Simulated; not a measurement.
# Metal on semiconductor: SiC/Hf, part 2 of 5

Wanted: barrier heights, local density of states and T(E) for SiC/Hf. The semiconductor is SiC zinc blende(111), undoped, with its far face capped by hydrogen, and the metal is Hf hcp(0001), in direct contact. After relaxation the nearest pair at the metal is Hf–Si at 2.87 Å, along the normal. The common net has a side of 3.097 Å, which strains the semiconductor by +0.0 % and the metal by -3.2 %, against typed lattice constants near PBE's. The first steps treat the bulk crystals alone.

PBE DFT, plane waves, PAW files (the session's first sound run).

So far. Step 2 (The strained electrode, 6 atoms, electrode SiC zinc …): Little changed from the start: no atom moved by 0.005 Å and no cell edge by 0.1 %.

### Step 4. Relaxation

System of this step: SiC/Hf. The cell holds 18 atoms: 6 C, 6 Si, 5 Hf and 1 H. Cell: a = 3.097 Å, b = 3.097 Å, c = 42.537 Å, α = 90.0°, β = 90.0°, γ = 120.0°. Vacuum lies along c.

The bonds at the contact set its dipole, and with it the barrier heights, so the interface is relaxed first in a short slab. The dipole correction removes the field between the unlike outer faces.

The input, input.yaml:

```yaml
crystal:
  lattice:
    - [3.097, 0.0, 0.0]
    - [-1.5485, 2.6820806755, 0.0]
    - [0.0, 0.0, 42.5374678747]
  atoms:
    - { symbol: C, position: [0.0, 0.0, 0.1880694926] }
    - { symbol: Si, position: [0.33333333, 0.66666667, 0.202932079] }
    - { symbol: C, position: [0.33333333, 0.66666667, 0.2475198382] }
    - { symbol: Si, position: [0.66666667, 0.33333333, 0.2623824246] }
    - { symbol: C, position: [0.66666667, 0.33333333, 0.3069701838] }
    - { symbol: Si, position: [0.0, 0.0, 0.3218327702] }
    - { symbol: C, position: [0.0, 0.0, 0.3669694485] }
    - { symbol: Si, position: [0.33333333, 0.66666667, 0.3818320349] }
    - { symbol: C, position: [0.33333333, 0.66666667, 0.4264197941] }
    - { symbol: Si, position: [0.66666667, 0.33333333, 0.4412823805] }
    - { symbol: C, position: [0.66666667, 0.33333333, 0.4858701397] }
    - { symbol: Si, position: [0.0, 0.0, 0.5007327261] }
    - { symbol: Hf, position: [0.0, 0.0, 0.569143004] }
    - { symbol: Hf, position: [0.66666667, 0.33333333, 0.6298398799] }
    - { symbol: Hf, position: [0.0, 0.0, 0.6905367557] }
    - { symbol: Hf, position: [0.66666667, 0.33333333, 0.7512336315] }
    - { symbol: Hf, position: [0.0, 0.0, 0.8119305074] }
    - { symbol: H, position: [0.0, 0.0, 0.1622099374] }
kpoints:
  mp_grid: { grid: [8, 8, 1] }
scf:
  occupations: { method: fermi_dirac, width: 0.1 }
  max_iter: 150
hamiltonian:
  xc: pbe
efield:
  axis: 3
  dipole_correction: true
relax:
  f_tol: 0.04
  max_steps: 60
output:
  forces: true
```

On the command line:

```console
$ dft run input.yaml --threads 4 --pin off --max-ram 12288MiB --backend cpu --events-out ev --progress --plain --runs-dir out
```

Numbers of over 12 decimals in the logs are rounded to 6 here.

What it wrote:

```text
[...]
Crystal: 18 atoms, lattice volume = 353.333 Å³
Basis set: ecut = 420 eV, 6887 PW (Γ), exchange–correlation on 48×48×576 points (8 copies of the dense FFT grid, shifted against one another)
Bands: 108, of which v1, the nominal top of the filled ones, is band 90 counted from 1 (89 counted from 0)
Symmetry: 6 space group operations
[...]
k-points: 10 of 64 (time reversal used)
[...]
SCF iter   1: F=—  HF=-83943.899501 eV  |F-HF|=—  |Δ(HF+E_count)|=         —  Δρ=9.91e-3  dr2=2.02e1  ethr=1.77e-3  p=-0.083 e·Å  D=-4.23e-2 V/Å  ΔV_dip=1.80 eV  dr2_dipole=3.10e0  V_vac-E_F(+/−)=4.50/2.70 eV  ⟨swp⟩=8.0  Hψ=4994  notcnv=0  defer=12
efield: sawtooth ramp at fractional position 0.9371 (placed from the atoms, in the widest stretch of the axis that holds none; the zero of the levels goes with the place), width 0.1000; the density the first Hamiltonian is built on has a dipole p = -0.083 e·Å; the dipole correction subtracts the counter field D = -4.23e-2 V/Å, which shifts the + side's vacuum level by +1.80 eV against the − side's; the planar-averaged density in the ramp window peaks in size at 2.1e-4 e/Å³
[...]
SCF iter   2: F=—  HF=-83947.110449 eV  |F-HF|=—  |Δ(HF+E_count)|=    3.21e0  Δρ=4.16e-2  dr2=3.95e2  ethr=1.77e-3  p=0.181 e·Å  D=9.29e-2 V/Å  ΔV_dip=-3.95 eV  dr2_dipole=5.25e2  V_vac-E_F(+/−)=4.13/8.08 eV  ⟨swp⟩=3.4  Hψ=1645  notcnv=0  defer=26  recentre
[...]
SCF iter  12: F=-83943.604896 eV  HF=-83943.604899 eV  |F-HF|=3.81e-6  |Δ(HF+E_count)|=   1.94e-5  Δρ=4.07e-5  dr2=9.63e-6  ethr=2.23e-8  p=-0.047 e·Å  D=-2.40e-2 V/Å  ΔV_dip=1.02 eV  dr2_dipole=8.65e-9  V_vac-E_F(+/−)=4.42/3.40 eV  ⟨swp⟩=3.3  Hψ=4156  notcnv=0
WARN: efield: at this solve's end the planar-averaged density reaches 9.42e-5 e/Å³ inside the ramp window [0.9136, 0.0606] (bound 1e-5 e/Å³); the window's nearer edge stands 4.32 Å from this solve's nearest atom along the axis. Its work functions, free energy, forces, stress, dipole, levels and responses can be off, and this figure does not tell by how much. A short vacuum, a low `basis.ecutwfc` or `basis.ecutrho_ratio` and negative occupations (`scf.occupations.method`) can put density there. See the manual's quickstart, § The vacuum guard
SCF 1 converged in 12 iterations: F = -83943.604896 eV  dr2 = 9.63e-6
[...]
relax step   1: F+E_penalty+E_count = -83943.60489555 eV  Δ(F+E_penalty+E_count) = +0.000e0 eV  max|allowed force component| = 7.635e-1 eV/Å  Δτ_max = 0.0000 Å  (12 SCF iters, dr2 threshold 4.00e-5 eV, accepted)
[...]
SCF iter   1: F=—  HF=-83943.758056 eV  |F-HF|=—  |Δ(HF+E_count)|=         —  Δρ=7.64e-3  dr2=2.49e0  ethr=1.39e-3  p=-0.047 e·Å  D=-2.40e-2 V/Å  ΔV_dip=1.02 eV  dr2_dipole=8.83e-2  V_vac-E_F(+/−)=4.44/3.42 eV  ⟨swp⟩=1.0  Hψ=3401  notcnv=0  defer=21
efield: sawtooth ramp at fractional position 0.9371 (handed on by an earlier solve), width 0.1000; the density the first Hamiltonian is built on has a dipole p = -0.047 e·Å; the dipole correction subtracts the counter field D = -2.40e-2 V/Å, which shifts the + side's vacuum level by +1.02 eV against the − side's; the planar-averaged density in the ramp window peaks in size at 6.3e-5 e/Å³
[...]
SCF iter   2: F=—  HF=-83943.737584 eV  |F-HF|=—  |Δ(HF+E_count)|=   2.05e-2  Δρ=5.80e-3  dr2=7.68e-1  ethr=1.39e-3  p=-0.118 e·Å  D=-6.05e-2 V/Å  ΔV_dip=2.57 eV  dr2_dipole=7.87e-2  V_vac-E_F(+/−)=4.26/1.69 eV  ⟨swp⟩=4.1  Hψ=3172  notcnv=0  defer=34
[...]
SCF iter   8: F=-83943.618838 eV  HF=-83943.618833 eV  |F-HF|=4.98e-6  |Δ(HF+E_count)|=   1.04e-5  Δρ=7.25e-5  dr2=2.62e-5  ethr=2.04e-8  p=-0.049 e·Å  D=-2.51e-2 V/Å  ΔV_dip=1.07 eV  dr2_dipole=1.18e-6  V_vac-E_F(+/−)=4.38/3.31 eV  ⟨swp⟩=3.9  Hψ=4677  notcnv=0
[...]
SCF 2 converged in 8 iterations: F = -83943.618838 eV  dr2 = 2.62e-5
relax step   2: F+E_penalty+E_count = -83943.61883837 eV  Δ(F+E_penalty+E_count) = -1.394e-2 eV  max|allowed force component| = 8.559e-1 eV/Å  Δτ_max = 0.1365 Å  (8 SCF iters, dr2 threshold 3.64e-5 eV, accepted)
[...]
SCF iter   7: F=-83943.670469 eV  HF=-83943.670486 eV  |F-HF|=1.76e-5  |Δ(HF+E_count)|=   3.17e-5  Δρ=5.09e-5  dr2=2.87e-5  ethr=2.56e-8  p=-0.051 e·Å  D=-2.63e-2 V/Å  ΔV_dip=1.12 eV  dr2_dipole=3.76e-6  V_vac-E_F(+/−)=4.43/3.31 eV  ⟨swp⟩=4.0  Hψ=4520  notcnv=0
[...]
SCF 3 converged in 7 iterations: F = -83943.670469 eV  dr2 = 2.87e-5
relax step   3: F+E_penalty+E_count = -83943.67046874 eV  Δ(F+E_penalty+E_count) = -5.163e-2 eV  max|allowed force component| = 1.279e-1 eV/Å  Δτ_max = 0.0740 Å  (7 SCF iters, dr2 threshold 4.58e-5 eV, accepted)
[...]
relax step   4: F+E_penalty+E_count = -83943.67132605 eV  Δ(F+E_penalty+E_count) = -8.573e-4 eV  max|allowed force component| = 5.663e-2 eV/Å  Δτ_max = 0.0108 Å  (9 SCF iters, accepted)
SCF iter   1: F=—  HF=-83943.672247 eV  |F-HF|=—  |Δ(HF+E_count)|=         —  Δρ=5.50e-4  dr2=9.51e-3  ethr=3.20e-5  p=-0.047 e·Å  D=-2.43e-2 V/Å  ΔV_dip=1.03 eV  dr2_dipole=2.41e-4  V_vac-E_F(+/−)=4.42/3.39 eV  ⟨swp⟩=2.0  Hψ=1559  notcnv=0  defer=31
[...]
SCF iter   8: F=-83943.671764 eV  HF=-83943.671764 eV  |F-HF|=5.96e-8  |Δ(HF+E_count)|=   1.06e-8  Δρ=4.06e-6  dr2=7.76e-8  ethr=5.59e-11  p=-0.049 e·Å  D=-2.49e-2 V/Å  ΔV_dip=1.06 eV  dr2_dipole=1.04e-8  V_vac-E_F(+/−)=4.42/3.37 eV  ⟨swp⟩=4.0  Hψ=4603  notcnv=0
[...]
SCF 5 converged in 8 iterations: F = -83943.671764 eV  dr2 = 7.76e-8
relax step   5: F+E_penalty+E_count = -83943.67176409 eV  Δ(F+E_penalty+E_count) = -4.380e-4 eV  max|allowed force component| = 7.970e-3 eV/Å  Δτ_max = 0.0072 Å  (8 SCF iters, accepted)
SCF converged after 8 iterations
Free energy (F): -83943.671764 eV
[...]
Internal energy: -83943.471546 eV  (E = F + TS)
E sigma→0 (E₀):  -83943.571655 eV
Entropy (-TS):   -0.200218 eV (-11.123 meV/atom)
Fermi energy:    8.635198 eV
Dipole field:    D = -0.024803 V/Å  (p = -0.048431 e·Å, saw-weighted, corrected)
Work function:   Φ+ = 4.4204 eV (in doubt: plateau slope 1.2e-2 eV/Å)   Φ− = 3.3673 eV
Levels:          The Fermi level and band energies are counted from a zero that moves with the ramp; work functions are not
Vacuum region:   at the solve's end the planar-averaged density reaches 7.85e-5 e/Å³ inside the ramp window [0.9136, 0.0606] (bound 1e-5 e/Å³)
[...]
--- Forces (eV/Å), atoms counted from 1 ---
  atom   1  C      0.00000000    -0.00000000     0.00026137
  atom   2  Si    -0.00000000     0.00000000     0.00018172
  atom   3  C      0.00000000    -0.00000000    -0.00151705
  atom   4  Si     0.00000000     0.00000000     0.00125974
  atom   5  C      0.00000000    -0.00000000    -0.00291573
  atom   6  Si     0.00000000     0.00000000     0.00326132
  atom   7  C      0.00000000    -0.00000000    -0.00414880
  atom   8  Si     0.00000000     0.00000000     0.00436306
  atom   9  C     -0.00000000    -0.00000000     0.00082328
  atom  10  Si     0.00000000     0.00000000    -0.00062537
  atom  11  C      0.00000000    -0.00000000     0.00116008
  atom  12  Si     0.00000000     0.00000000    -0.00193162
  atom  13  Hf     0.00000000     0.00000000     0.00268251
  atom  14  Hf     0.00000000    -0.00000000     0.00069001
  atom  15  Hf     0.00000000     0.00000000    -0.00796738
  atom  16  Hf     0.00000000    -0.00000000     0.00292433
  atom  17  Hf     0.00000000     0.00000000     0.00118203
  atom  18  H      0.00000000     0.00000000     0.00036942
  max |Σ_I F_I| component: 5.29e-5 eV/Å
--- Relaxed structure (5 steps of the walk, 5 accepted, 0 SCFs on fresh bases) ---
  F+E_penalty+E_count = -83943.67176409 eV   max|allowed force component| = 7.970e-3 eV/Å
  atoms:
    - { symbol: C, position: [-2.1813574575367343e-17, 1.713379598211274e-17, 0.189238] }
    - { symbol: Si, position: [0.333333, 0.666667, 0.203255] }
    - { symbol: C, position: [0.333333, 0.666667, 0.247815] }
    - { symbol: Si, position: [0.666667, 0.333333, 0.262704] }
    - { symbol: C, position: [0.666667, 0.333333, 0.307281] }
    - { symbol: Si, position: [-2.3582971209090512e-17, 1.662825408676326e-17, 0.322140] }
    - { symbol: C, position: [-2.4713353210690736e-17, 1.6305287800591764e-17, 0.366727] }
    - { symbol: Si, position: [0.333333, 0.666667, 0.381585] }
    - { symbol: C, position: [0.333333, 0.666667, 0.426177] }
    - { symbol: Si, position: [0.666667, 0.333333, 0.441049] }
    - { symbol: C, position: [0.666667, 0.333333, 0.485674] }
    - { symbol: Si, position: [-2.354825001268197e-17, 1.663817442859427e-17, 0.501057] }
    - { symbol: Hf, position: [-2.5689539501856242e-17, 1.6026377431687355e-17, 0.568425] }
    - { symbol: Hf, position: [0.666667, 0.333333, 0.629268] }
    - { symbol: Hf, position: [-2.586034979121279e-17, 1.597757449187119e-17, 0.689736] }
    - { symbol: Hf, position: [0.666667, 0.333333, 0.752482] }
    - { symbol: Hf, position: [-2.847752187705419e-17, 1.5229811038773646e-17, 0.809855] }
    - { symbol: H, position: [-2.210464405493843e-17, 1.7050633273663855e-17, 0.163237] }
```

Elapsed: 46 s, on 4 threads of Arm Neoverse V2, shared host; peak memory 1.1 GiB.

Relaxation path:

```
step  energy less that of the first step (eV)  largest force component (eV/Å)
   1                                   0.0000                          0.7635
   2                                  -0.0139                          0.8559
   3                                  -0.0656                          0.1279
   4                                  -0.0664                          0.0566
   5                                  -0.0669                          0.0080
```

The run keeps the 6 symmetry operations that it works with, so distortions that break them were not tested.

The atoms that moved most (Å):

```
atom     dx     dy      dz  length
Hf17  0.000  0.000  -0.088   0.088
Hf16  0.000  0.000   0.053   0.053
  C1  0.000  0.000   0.050   0.050
 H18  0.000  0.000   0.044   0.044
Hf15  0.000  0.000  -0.034   0.034
Hf13  0.000  0.000  -0.031   0.031
Hf14  0.000  0.000  -0.024   0.024
Si12  0.000  0.000   0.014   0.014
```

This step gave:

```
free energy  : -83943.6718 eV
Fermi energy : 8.635 eV
```

The largest force component on a free atom ends at 0.0080 eV/Å. At one or more of this run's solves the program warned of density in the dipole ramp over its bound, where dipole, forces and levels can be off.

(Part 2 of 5 ends here.)

[Logs are printed without paths, hosts, clocks, repeated set-up lines and the standing remarks that a program may print on its own settings, such as how far it seeks lower states.]

[Hosts, paths, dates, database ids (printed as entryN), source tags and the programs' standing remarks are cut or masked in the printed files.]
